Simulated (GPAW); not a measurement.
## 1 ML Cr on Ta(001), 3 substrate layers: a ladder in the plane-wave cutoff

Wanted: the cheapest choice of the plane-wave cutoff that holds the magnetic results of 1 ML Cr on Ta(001), 3 substrate layers.

Program: GPAW 26.7.0. Level of theory: revPBE; plane waves with GPAW's PAW setups, scalar-relativistic. Results are calculated unless marked as measured.

## Step 1: Starting point

The cell holds 4 atoms: 3 Ta and 1 Cr. Its edges and angles: a = 3.303 Å, b = 3.303 Å, c = 18.678 Å, α = 90.0°, β = 90.0°, γ = 90.0°. pseudomorphic film on the substrate's lattice, hard-sphere layer spacings, unrelaxed, 14 A of vacuum. Vacuum lies along c.

## Step 2: Rung 1 (250 eV), start ferro +

The ladder starts at a low cutoff and climbs, to see from where on the results stand still.

The input, order1.py:

```python
import json
import numpy as np
from ase import Atoms
from ase.parallel import paropen, parprint
from gpaw import GPAW

atoms = Atoms(['Ta', 'Ta', 'Ta', 'Cr'],
    cell=[[3.30256, 0.0, 0.0],
         [0.0, 3.30256, 0.0],
         [0.0, 0.0, 18.677668]],
    scaled_positions=[[0.0, 0.0, 0.374779],
         [0.5, 0.5, 0.463188],
         [0.0, 0.0, 0.551598],
         [0.5, 0.5, 0.625221]],
    pbc=True,
    magmoms=[0.0, 0.0, 0.0, 2.5])
atoms.calc = GPAW(mode={'name': 'pw', 'ecut': 250},
    xc='revPBE',
    kpts={'size': (8, 8, 1), 'gamma': True},
    occupations={'name': 'fermi-dirac', 'width': 0.1},
    convergence={'density': 1e-05, 'energy': 1e-05},
    maxiter=200,
    symmetry={'tolerance': 1e-4},
    txt='order1.txt')
e = atoms.get_potential_energy(force_consistent=True)
res = {'free_energy': e, 'energy_sigma0': atoms.get_potential_energy(), 'fermi_energy': atoms.calc.get_fermi_level()}
res['moments'] = atoms.get_magnetic_moments().tolist()
res['total'] = atoms.get_magnetic_moment()
parprint('site moments (muB):', np.round(res['moments'], 3))
parprint(f"total moment: {res['total']:.3f} muB")
parprint(f'free energy: {e:.6f} eV')
atoms.calc.write('order1.gpw')
with paropen('results.json', 'w') as f:
    json.dump(res, f)
```

Started as:

```sh
$ OMP_NUM_THREADS=1 mpirun -n 4 gpaw python order1.py > order1.log
```

What it wrote:

```text
site moments (muB): [ 0.125  0.014 -0.351  2.628]
total moment: 2.775 muB
free energy: -33.226516 eV

--- order1.txt ---
Input parameters:
  mode=PW(ecut=250),
  convergence={'density': 1e-05, 'energy': 1e-05},
  kpts=MonkhorstPack(size=(8, 8, 1), gamma=True),
  maxiter=200,
  occupations=Occupations(name='fermi-dirac', width=0.1),
  symmetry=Symmetry(tolerance=0.0001),
  xc=XC(name='revPBE')

Diagonalizing LCAO Hamiltonian
Converting LCAO to pw mode
   .-------.
  /|       |
 * |       |
 | |       |
 | |       |
 | |       |
 | |       |
 | |       |
 | |       |
 | |       |
 | |  Cr   |
 | |       |
 Ta|       |
 | |  Ta   |
 | |       |
 | |       |
 Ta|       |
 | |       |
 | |       |
 | |       |
 | |       |
 | |       |
 | |       |
 | .-------.
 |/       /
 *-------*

Atoms  # Å, Bohr magnetons
|   | symbol |        x |        y |         z |    initial magnetic moments |
|---|--------|----------|----------|-----------|-----------------------------|
| 0 |     Ta | 0.000000 | 0.000000 |  6.999998 | ( 0.0000,  0.0000,  0.0000) |
| 1 |     Ta | 1.651280 | 1.651280 |  8.651272 | ( 0.0000,  0.0000,  0.0000) |
| 2 |     Ta | 0.000000 | 0.000000 | 10.302564 | ( 0.0000,  0.0000,  0.0000) |
| 3 |     Cr | 1.651280 | 1.651280 | 11.677670 | ( 0.0000,  0.0000,  2.5000) |

Unit cell  # Å
| periodic |        x |        y |         z |   lengths |    angles |
|----------|----------|----------|-----------|-----------|-----------|
|      yes | 3.302560 | 0.000000 |  0.000000 |  3.302560 | 90.000000 |
|      yes | 0.000000 | 3.302560 |  0.000000 |  3.302560 | 90.000000 |
|      yes | 0.000000 | 0.000000 | 18.677668 | 18.677668 | 90.000000 |

Number of symmetries: 8

BZ-sampling:
  Number of BZ points: 64
  Number of IBZ points: 15

  Monkhorst-Pack size: [8, 8, 1]
  Monkhorst-Pack shift: [0.0625, 0.0625, 0.0]

Plane wave coefficients: 1853
Cutoff: 250.0 eV

Spin-components: 2 (collinear spins)
Bands:           33
Projectors:      24
Spin-degeneracy: 1
Datatype:        complex128

Parallelization:
  kpt:    4
  domain: 1
  band:   1

Density:
  Valence electrons: 45.0
  Components: 2
  Grid points: [14 14 70]
  Charge: 0.0  # |e|

Potential:
  Grid points: [14 14 70]

[... setups left out ...]
Reference energy: -1301131.236371  # eV

eigensolver:
  PPCG
  Converge bands: occupied
  niter=2

density mixing:
  MSR1-Mixer
  Pratt-step length: 0.05
  Maximum mixing coefficient: 0.75
  Old densities: 10
  SVD Regularization: 0.005
  Good broyden scale: 1.0
  Trust region scale: 1.0
  Backstep threshold: 4.0
  History deletion threshold: 6.0
  Fourier metric: weight=20.0, sigma=0.015

occupation numbers:
  Fermi-Dirac:
    width: 0.1000  # eV

poisson solver:
  ecut: 2000.0  # eV

xc functional:
  name: revPBE with 2 nearest neighbor stencil

convergence criteria:
- Maximum integral of absolute [dens]ity change: 1e-05 electrons / valence electron
- Maximum [total energy] change in last 3 cyles: 1e-05 eV / valence electron
- Maximum integral of absolute [eigenst]ate change: 4e-08 eV^2 / valence electron
maximum number of iterations: 200

SCF iterations
|iter     |      energy | eigst |  dens |  magmom |
|---------|-------------|-------|-------|---------|
|iter:   1|       0s |  -39.574286 | -0.17 |       |  +2.4868|
|iter:   2|       1s |  -43.205642 | -0.19 | -0.71 |  +2.4226|
|iter:   3|       1s |  -34.852093 | -0.81 | -0.61 |  +2.4230|
|iter:   4|       2s |  -33.894822 | -1.41 | -0.93 |  +2.4006|
|iter:   5|       2s |  -33.589239 | -1.10 | -1.03 |  +2.3733|
|iter:   6|       2s |  -33.307333 | -2.12 | -1.09 |  +2.3714|
|iter:   7|       3s |  -33.156162 | -2.09 | -1.16 |  +2.3542|
|iter:   8|       3s |  -33.099379 | -1.67 | -1.24 |  +2.3223|
|iter:   9|       4s |  -33.029087 | -1.92 | -1.29 |  +2.2911|
|iter:  10|       4s |  -33.043274 | -2.26 | -1.45 |  +2.2777|
|iter:  11|       5s |  -33.063146 | -2.32 | -1.50 |  +2.2934|
|iter:  12|       5s |  -33.112158 | -2.75 | -1.71 |  +2.3681|
|iter:  13|       6s |  -33.144508 | -2.71 | -1.75 |  +2.4650|
|iter:  14|       6s |  -33.141955 | -2.97 | -1.78 |  +2.5847|
|iter:  15|       7s |  -33.148358 | -3.27 | -2.17 |  +2.6817|
|iter:  16|       7s |  -33.147745 | -3.73 | -2.40 |  +2.7420|
|iter:  17|       8s |  -33.147951 | -4.76 | -2.88 |  +2.7566|
|iter:  18|       8s |  -33.148000c| -5.40 | -3.33 |  +2.7644|
|iter:  19|       8s |  -33.147993c| -6.00 | -3.66 |  +2.7689|
|iter:  20|       9s |  -33.148027c| -6.36 | -3.79 |  +2.7712|
|iter:  21|       9s |  -33.148023c| -6.81 | -3.96 |  +2.7727|
|iter:  22|      10s |  -33.148029c| -6.99 | -4.31 |  +2.7735|
|iter:  23|      10s |  -33.148024c| -7.19 | -4.22 |  +2.7741|
|iter:  24|      11s |  -33.148030c| -7.62c| -4.63 |  +2.7747|
|iter:  25|      11s |  -33.148032c| -7.83c| -5.08c|  +2.7748|

Converged in 25 steps
Energy contributions relative to reference atoms: (reference = -1301131.236371)

Energy contributions:
  Kinetic:          -0.981755
  Coulomb:          -7.478707
  Zero:              0.274816
  External:          0.000000
  Xc:              -24.883903
  Entropy:          -0.156968
  Spinorbit:         0.000000
  ----------------------------
  Free energy:     -33.226516
  Extrapolated:    -33.148032

dipole moment: (-23.704565, -23.704565, 0.024540)  # |e|*Ang

Total magnetic moment: (0.000000, 0.000000, 2.774838)

Local magnetic moments
|        x |        y |         z |
|----------|----------|-----------|
| 0.000000 | 0.000000 |  0.124926 |  # Ta   0
| 0.000000 | 0.000000 |  0.013654 |  # Ta   1
| 0.000000 | 0.000000 | -0.351147 |  # Ta   2
| 0.000000 | 0.000000 |  2.628447 |  # Cr   3

Fermi level: 1.536
Eigenvalues  # (at kpt = [0.000, 0.000, 0.000])
| band index |      eig [eV] | occ [0-1] |      eig [eV] | occ [0-1] |
|------------|---------------|-----------|---------------|-----------|
|          0 |       -66.665 |     1.000 |       -66.609 |     1.000 |
|        ... |               |           |               |           |
|         14 |        -2.054 |     1.000 |        -1.998 |     1.000 |
|         15 |        -1.976 |     1.000 |        -1.899 |     1.000 |
|         16 |        -1.243 |     1.000 |        -0.645 |     1.000 |
|         17 |        -0.815 |     1.000 |        -0.353 |     1.000 |
|         18 |         0.610 |     1.000 |         1.483 |     0.630 |
|         19 |         0.634 |     1.000 |         1.974 |     0.012 |
|         20 |         0.634 |     1.000 |         1.974 |     0.012 |
|         21 |         0.945 |     0.997 |         2.129 |     0.003 |
|         22 |         1.253 |     0.944 |         2.206 |     0.001 |
|         23 |         1.421 |     0.760 |         2.565 |     0.000 |
|         24 |         1.996 |     0.010 |         2.565 |     0.000 |
|         25 |         1.996 |     0.010 |         2.716 |     0.000 |
|         26 |         2.734 |     0.000 |         3.326 |     0.000 |
|         27 |         2.929 |     0.000 |         3.397 |     0.000 |
|         28 |         2.929 |     0.000 |         3.397 |     0.000 |
|        ... |               |           |               |           |
|         32 |         5.066 |     0.000 |         5.265 |     0.000 |

No gap
No difference between direct/indirect transitions
```

Run time: 14 s. Hardware: 4 MPI ranks of Intel Xeon 6975P-C (Granite Rapids), shared host; peak memory 0.78 GiB; 54 s of CPU time.

Spin moment in the augmentation sphere by atom:

| atom | spin moment in the augmentation sphere (μB) |
| --- | --- |
| Ta1 | 0.12 |
| Ta2 | 0.01 |
| Ta3 | -0.35 |
| Cr4 | 2.63 |

Numbers from this step:

```
magnetization : 2.775 μB
final state   : ferromagnetic
```

After 25 cycles the largest moment stands at 2.63 μB.

## Step 3: Rung 1 (250 eV), start antiferro q=(0,1/2,0) +-

The second start gives the energy difference between the two end states, the quantity that is followed up the ladder. Its q is in fractions of the reciprocal vectors of the first run's cell.

The input, order2.py:

```python
import json
import numpy as np
from ase import Atoms
from ase.parallel import paropen, parprint
from gpaw import GPAW

atoms = Atoms(['Ta', 'Ta', 'Ta', 'Ta', 'Ta', 'Ta', 'Cr', 'Cr'],
    cell=[[3.30256, 0.0, 0.0],
         [0.0, 6.60512, 0.0],
         [0.0, 0.0, 18.677668]],
    scaled_positions=[[0.0, 0.0, 0.374779],
         [0.0, 0.5, 0.374779],
         [0.5, 0.25, 0.463188],
         [0.5, 0.75, 0.463188],
         [0.0, 0.0, 0.551598],
         [0.0, 0.5, 0.551598],
         [0.5, 0.25, 0.625221],
         [0.5, 0.75, 0.625221]],
    pbc=True,
    magmoms=[0.0, 0.0, 0.0, 0.0, 0.0, 0.0, 2.5, -2.5])
atoms.calc = GPAW(mode={'name': 'pw', 'ecut': 250},
    xc='revPBE',
    kpts={'size': (8, 4, 1), 'gamma': True},
    occupations={'name': 'fermi-dirac', 'width': 0.1},
    convergence={'density': 1e-05, 'energy': 1e-05},
    maxiter=200,
    symmetry={'tolerance': 1e-4},
    txt='order2.txt')
e = atoms.get_potential_energy(force_consistent=True)
res = {'free_energy': e, 'energy_sigma0': atoms.get_potential_energy(), 'fermi_energy': atoms.calc.get_fermi_level()}
res['moments'] = atoms.get_magnetic_moments().tolist()
res['total'] = atoms.get_magnetic_moment()
parprint('site moments (muB):', np.round(res['moments'], 3))
parprint(f"total moment: {res['total']:.3f} muB")
parprint(f'free energy: {e:.6f} eV')
atoms.calc.write('order2.gpw')
with paropen('results.json', 'w') as f:
    json.dump(res, f)
```

Started as:

```sh
$ OMP_NUM_THREADS=1 mpirun -n 4 gpaw python order2.py > order2.log
```

What it wrote:

```text
site moments (muB): [-0.    -0.    -0.052  0.052  0.     0.     2.764 -2.764]
total moment: -0.000 muB
free energy: -66.384036 eV

--- order2.txt ---
Input parameters:
  mode=PW(ecut=250),
  convergence={'density': 1e-05, 'energy': 1e-05},
  kpts=MonkhorstPack(size=(8, 4, 1), gamma=True),
  maxiter=200,
  occupations=Occupations(name='fermi-dirac', width=0.1),
  symmetry=Symmetry(tolerance=0.0001),
  xc=XC(name='revPBE')

Diagonalizing LCAO Hamiltonian
Converting LCAO to pw mode
     .-------.
    /|       |
   / |       |
  /  |       |
 *   |       |
 |   |       |
 |   |       |
 |   |       |
 |   |       |
 |   |       |
 |   |  Cr   |
 |   |       |
 | Ta|Cr     |
 |   |  Ta   |
 Ta  |       |
 |   |Ta     |
 | Ta|       |
 |   |       |
 Ta  |       |
 |   |       |
 |   |       |
 |   |       |
 |   |       |
 |   .-------.
 |  /       /
 | /       /
 |/       /
 *-------*

Atoms  # Å, Bohr magnetons
|   | symbol |        x |        y |         z |    initial magnetic moments |
|---|--------|----------|----------|-----------|-----------------------------|
| 0 |     Ta | 0.000000 | 0.000000 |  6.999998 | ( 0.0000,  0.0000,  0.0000) |
| 1 |     Ta | 0.000000 | 3.302560 |  6.999998 | ( 0.0000,  0.0000,  0.0000) |
| 2 |     Ta | 1.651280 | 1.651280 |  8.651272 | ( 0.0000,  0.0000,  0.0000) |
| 3 |     Ta | 1.651280 | 4.953840 |  8.651272 | ( 0.0000,  0.0000,  0.0000) |
| 4 |     Ta | 0.000000 | 0.000000 | 10.302564 | ( 0.0000,  0.0000,  0.0000) |
| 5 |     Ta | 0.000000 | 3.302560 | 10.302564 | ( 0.0000,  0.0000,  0.0000) |
| 6 |     Cr | 1.651280 | 1.651280 | 11.677670 | ( 0.0000,  0.0000,  2.5000) |
[...]
Energy contributions:
  Kinetic:          -1.363033
  Coulomb:         -15.354000
  Zero:              0.546777
  External:          0.000000
  Xc:              -49.900366
  Entropy:          -0.313414
  Spinorbit:         0.000000
  ----------------------------
  Free energy:     -66.384036
  Extrapolated:    -66.227329

dipole moment: (-47.409408, -47.409414, 0.027280)  # |e|*Ang

Total magnetic moment: (0.000000, 0.000000, -0.000008)

Local magnetic moments
|        x |        y |         z |
|----------|----------|-----------|
| 0.000000 | 0.000000 | -0.000002 |  # Ta   0
| 0.000000 | 0.000000 | -0.000002 |  # Ta   1
| 0.000000 | 0.000000 | -0.052419 |  # Ta   2
| 0.000000 | 0.000000 |  0.052420 |  # Ta   3
| 0.000000 | 0.000000 |  0.000002 |  # Ta   4
| 0.000000 | 0.000000 |  0.000003 |  # Ta   5
| 0.000000 | 0.000000 |  2.763755 |  # Cr   6
| 0.000000 | 0.000000 | -2.763762 |  # Cr   7

Fermi level: 1.538
Eigenvalues  # (at kpt = [0.000, 0.000, 0.000])
| band index |      eig [eV] | occ [0-1] |      eig [eV] | occ [0-1] |
|------------|---------------|-----------|---------------|-----------|
|          0 |       -66.664 |     1.000 |       -66.664 |     1.000 |
|        ... |               |           |               |           |
|         36 |        -0.020 |     1.000 |        -0.020 |     1.000 |
|         37 |         0.160 |     1.000 |         0.160 |     1.000 |
|         38 |         0.712 |     1.000 |         0.712 |     1.000 |
|         39 |         0.975 |     0.996 |         0.975 |     0.996 |
[...]
|         49 |         2.236 |     0.001 |         2.236 |     0.001 |
|         50 |         2.448 |     0.000 |         2.448 |     0.000 |
|         51 |         2.773 |     0.000 |         2.773 |     0.000 |
|        ... |               |           |               |           |
|         57 |         4.144 |     0.000 |         4.144 |     0.000 |

No gap
No difference between direct/indirect transitions

[key lines of the parts left out:]
Converged in 29 steps
```

Run time: 45 s. Hardware: 4 MPI ranks; peak memory 1 GiB; 3 min of CPU time.

Spin moment in the augmentation sphere by atom:

| atom | spin moment in the augmentation sphere (μB) |
| --- | --- |
| Ta1 | 0.00 |
| Ta2 | 0.00 |
| Ta3 | -0.05 |
| Ta4 | 0.05 |
| Ta5 | 0.00 |
| Ta6 | 0.00 |
| Cr7 | 2.76 |
| Cr8 | -2.76 |

Numbers from this step:

```
magnetization : 0 μB
final state   : antiferromagnetic
```

This start lies +34.5 meV a seeded atom from the first; its largest moment is 2.76 μB.

## Step 4: Rung 2 (325 eV), start ferro +

order1.py is the script of step 2 with these lines changed:

```diff
@@ -16,3 +16,3 @@
     magmoms=[0.0, 0.0, 0.0, 2.5])
-atoms.calc = GPAW(mode={'name': 'pw', 'ecut': 250},
+atoms.calc = GPAW(mode={'name': 'pw', 'ecut': 325},
     xc='revPBE',
```

Started as:

```sh
$ OMP_NUM_THREADS=1 mpirun -n 4 gpaw python order1.py > order1.log
```

What it wrote:

```text
site moments (muB): [ 0.128  0.015 -0.359  2.645]
total moment: 2.788 muB
free energy: -33.677291 eV

--- order1.txt ---
Input parameters:
  mode=PW(ecut=325),
  convergence={'density': 1e-05, 'energy': 1e-05},
  kpts=MonkhorstPack(size=(8, 8, 1), gamma=True),
  maxiter=200,
  occupations=Occupations(name='fermi-dirac', width=0.1),
  symmetry=Symmetry(tolerance=0.0001),
  xc=XC(name='revPBE')

[...]
|         17 |        -0.815 |     1.000 |        -0.351 |     1.000 |
[...]
|         26 |         2.724 |     0.000 |         3.320 |     0.000 |
|         27 |         2.919 |     0.000 |         3.397 |     0.000 |
|         28 |         2.919 |     0.000 |         3.397 |     0.000 |
|        ... |               |           |               |           |
|         32 |         5.064 |     0.000 |         5.258 |     0.000 |

No gap
No difference between direct/indirect transitions

[key lines of the parts left out:]
Free energy:     -33.677291
Converged in 27 steps
dipole moment: (-23.705999, -23.705999, 0.024470)  # |e|*Ang
Fermi level: 1.534
```

Wall time 17 s (4 MPI ranks); peak memory 0.83 GiB; 69 s of CPU time.

This step gave:

| Item | Value |
| --- | --- |
| magnetization | 2.788 μB |
| final state | ferromagnetic |
| largest moment | 2.645 μB |

The largest moment moves by +0.02 μB from rung 1, at 1.3 times its CPU time.

## Step 5: Rung 2 (325 eV), start antiferro q=(0,1/2,0) +-

order2.py is the script of step 3 with these lines changed:

```diff
@@ -20,3 +20,3 @@
     magmoms=[0.0, 0.0, 0.0, 0.0, 0.0, 0.0, 2.5, -2.5])
-atoms.calc = GPAW(mode={'name': 'pw', 'ecut': 250},
+atoms.calc = GPAW(mode={'name': 'pw', 'ecut': 325},
     xc='revPBE',
```

Started as:

```sh
$ OMP_NUM_THREADS=1 mpirun -n 4 gpaw python order2.py > order2.log
```

What it wrote:

```text
site moments (muB): [ 0.     0.    -0.053  0.053 -0.    -0.     2.777 -2.777]
total moment: 0.000 muB
free energy: -67.285742 eV

--- order2.txt ---
Input parameters:
  mode=PW(ecut=325),
  convergence={'density': 1e-05, 'energy': 1e-05},
  kpts=MonkhorstPack(size=(8, 4, 1), gamma=True),
  maxiter=200,
  occupations=Occupations(name='fermi-dirac', width=0.1),
  symmetry=Symmetry(tolerance=0.0001),
[...]
|         39 |         0.973 |     0.996 |         0.973 |     0.996 |
[...]
|         49 |         2.233 |     0.001 |         2.233 |     0.001 |
|         50 |         2.446 |     0.000 |         2.446 |     0.000 |
|         51 |         2.763 |     0.000 |         2.763 |     0.000 |
|        ... |               |           |               |           |
|         57 |         4.136 |     0.000 |         4.136 |     0.000 |

No gap
No difference between direct/indirect transitions

[key lines of the parts left out:]
Free energy:     -67.285742
Converged in 27 steps
dipole moment: (-47.412365, -47.412369, 0.026791)  # |e|*Ang
Fermi level: 1.535
```

The job ended after 58 s (4 MPI ranks; peak memory 1.1 GiB).

This step gave:

* magnetization: 0 μB
* final state: antiferromagnetic
* largest moment: 2.777 μB

This start lies +34.4 meV a seeded atom from the first, a change of -0.1 meV since rung 1; its largest moment is 2.78 μB.

## Step 6: Rung 3 (400 eV), start ferro +

order1.py is the script of step 4 with these lines changed:

```diff
@@ -16,3 +16,3 @@
     magmoms=[0.0, 0.0, 0.0, 2.5])
-atoms.calc = GPAW(mode={'name': 'pw', 'ecut': 325},
+atoms.calc = GPAW(mode={'name': 'pw', 'ecut': 400},
     xc='revPBE',
```

Started as:

```sh
$ OMP_NUM_THREADS=1 mpirun -n 4 gpaw python order1.py > order1.log
```

What it wrote:

```text
site moments (muB): [ 0.129  0.015 -0.362  2.656]
total moment: 2.795 muB
free energy: -33.858368 eV

--- order1.txt ---
Input parameters:
  mode=PW(ecut=400),
  convergence={'density': 1e-05, 'energy': 1e-05},
  kpts=MonkhorstPack(size=(8, 8, 1), gamma=True),
  maxiter=200,
  occupations=Occupations(name='fermi-dirac', width=0.1),
  symmetry=Symmetry(tolerance=0.0001),
  xc=XC(name='revPBE')

[...]
|         17 |        -0.818 |     1.000 |        -0.350 |     1.000 |
[...]
|         26 |         2.720 |     0.000 |         3.318 |     0.000 |
|         27 |         2.918 |     0.000 |         3.401 |     0.000 |
|         28 |         2.918 |     0.000 |         3.401 |     0.000 |
|        ... |               |           |               |           |
|         32 |         5.063 |     0.000 |         5.256 |     0.000 |

No gap
No difference between direct/indirect transitions

[key lines of the parts left out:]
Free energy:     -33.858368
Converged in 27 steps
dipole moment: (-23.706597, -23.706597, 0.024592)  # |e|*Ang
Fermi level: 1.533
```

Elapsed: 22 s, on 4 MPI ranks; peak memory 0.94 GiB.

This step gave:

```yaml
magnetization: 2.795 μB
final_state: ferromagnetic
largest_moment: 2.656 μB
```

The largest moment moves by +0.01 μB from rung 2, at 1.3 times its CPU time.

(Part 1 of 2 ends here.)

[Logs and program files are shortened in this print: banners, set-up blocks, solver, clock and traceback lines can be left out without a mark of their own.]

[Logs are printed without paths, hosts, clocks, repeated set-up lines and the standing remarks that a program may print on its own settings, such as how far it seeks lower states.]

[Hosts, paths, dates, database ids (printed as entryN), source tags and the programs' standing remarks are cut or masked in the printed files.]

[Where a cell is said to come from a database of computed structures, the database is the Materials Project.]
